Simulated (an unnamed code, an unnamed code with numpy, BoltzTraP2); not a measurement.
# Calculated records

```
What limits the mobility in NaScSe2 (invented, CuAu-ordered zincblende type)
1.0
     4.14317    0.00000    0.00000
     0.00000    4.14317    0.00000
     0.00000    0.00000    6.67258
Na Sc Se
1 1 2
Direct
  0.00000 0.00000 0.00000
  0.50000 0.50000 0.50000
  0.00000 0.50000 0.28270
  0.50000 0.00000 0.71730
# method: DFT LDA, scalar-relativistic, plane waves, PAW
# program: the unnamed code and the unnamed code with numpy post-processing
# settings of one run: cutoff 420 eV, 8×8×4 k-mesh, fixed occupations
# cost: 3 runs, 5 min in all on 2 threads of Intel Xeon Platinum 8488C (Sapphire Rapids), shared host (the runs of this entry)
# notes: The structure was built from a prototype and need not be the compound’s stable phase. The continuum model cannot tell whether a carrier traps itself on a few atoms, as holes do in many halides and oxides. These are closed-form models on parabolic, isotropic bands, good for trends. They leave out intervalley, optical deformation and piezoelectric scattering, so where polar coupling is weak the mobilities can be several times too high, for holes up to ten times. Semilocal functionals usually give gaps that are too small, and light masses that are too light along with them. Spin–orbit coupling is left out, which can shift and split bands of the heavier elements. [rest of the remark cut]
# electron polaron: α = 3.05, binding 115 meV, Hellwarth mobility (polar modes) 2.8 cm²/Vs at 300 K
# hole polaron: α = 3.32, binding 125 meV, Hellwarth mobility (polar modes) 2.26 cm²/Vs at 300 K
```

[Launcher and loader lines and one remark on files are left out of these logs.]

[Logs are printed without paths, hosts, clocks, repeated set-up lines and the standing remarks that a program may print on its own settings, such as how far it seeks lower states.]

[Hosts, paths, dates, database ids (printed as entryN), source tags and the programs' standing remarks are cut or masked in the printed files.]
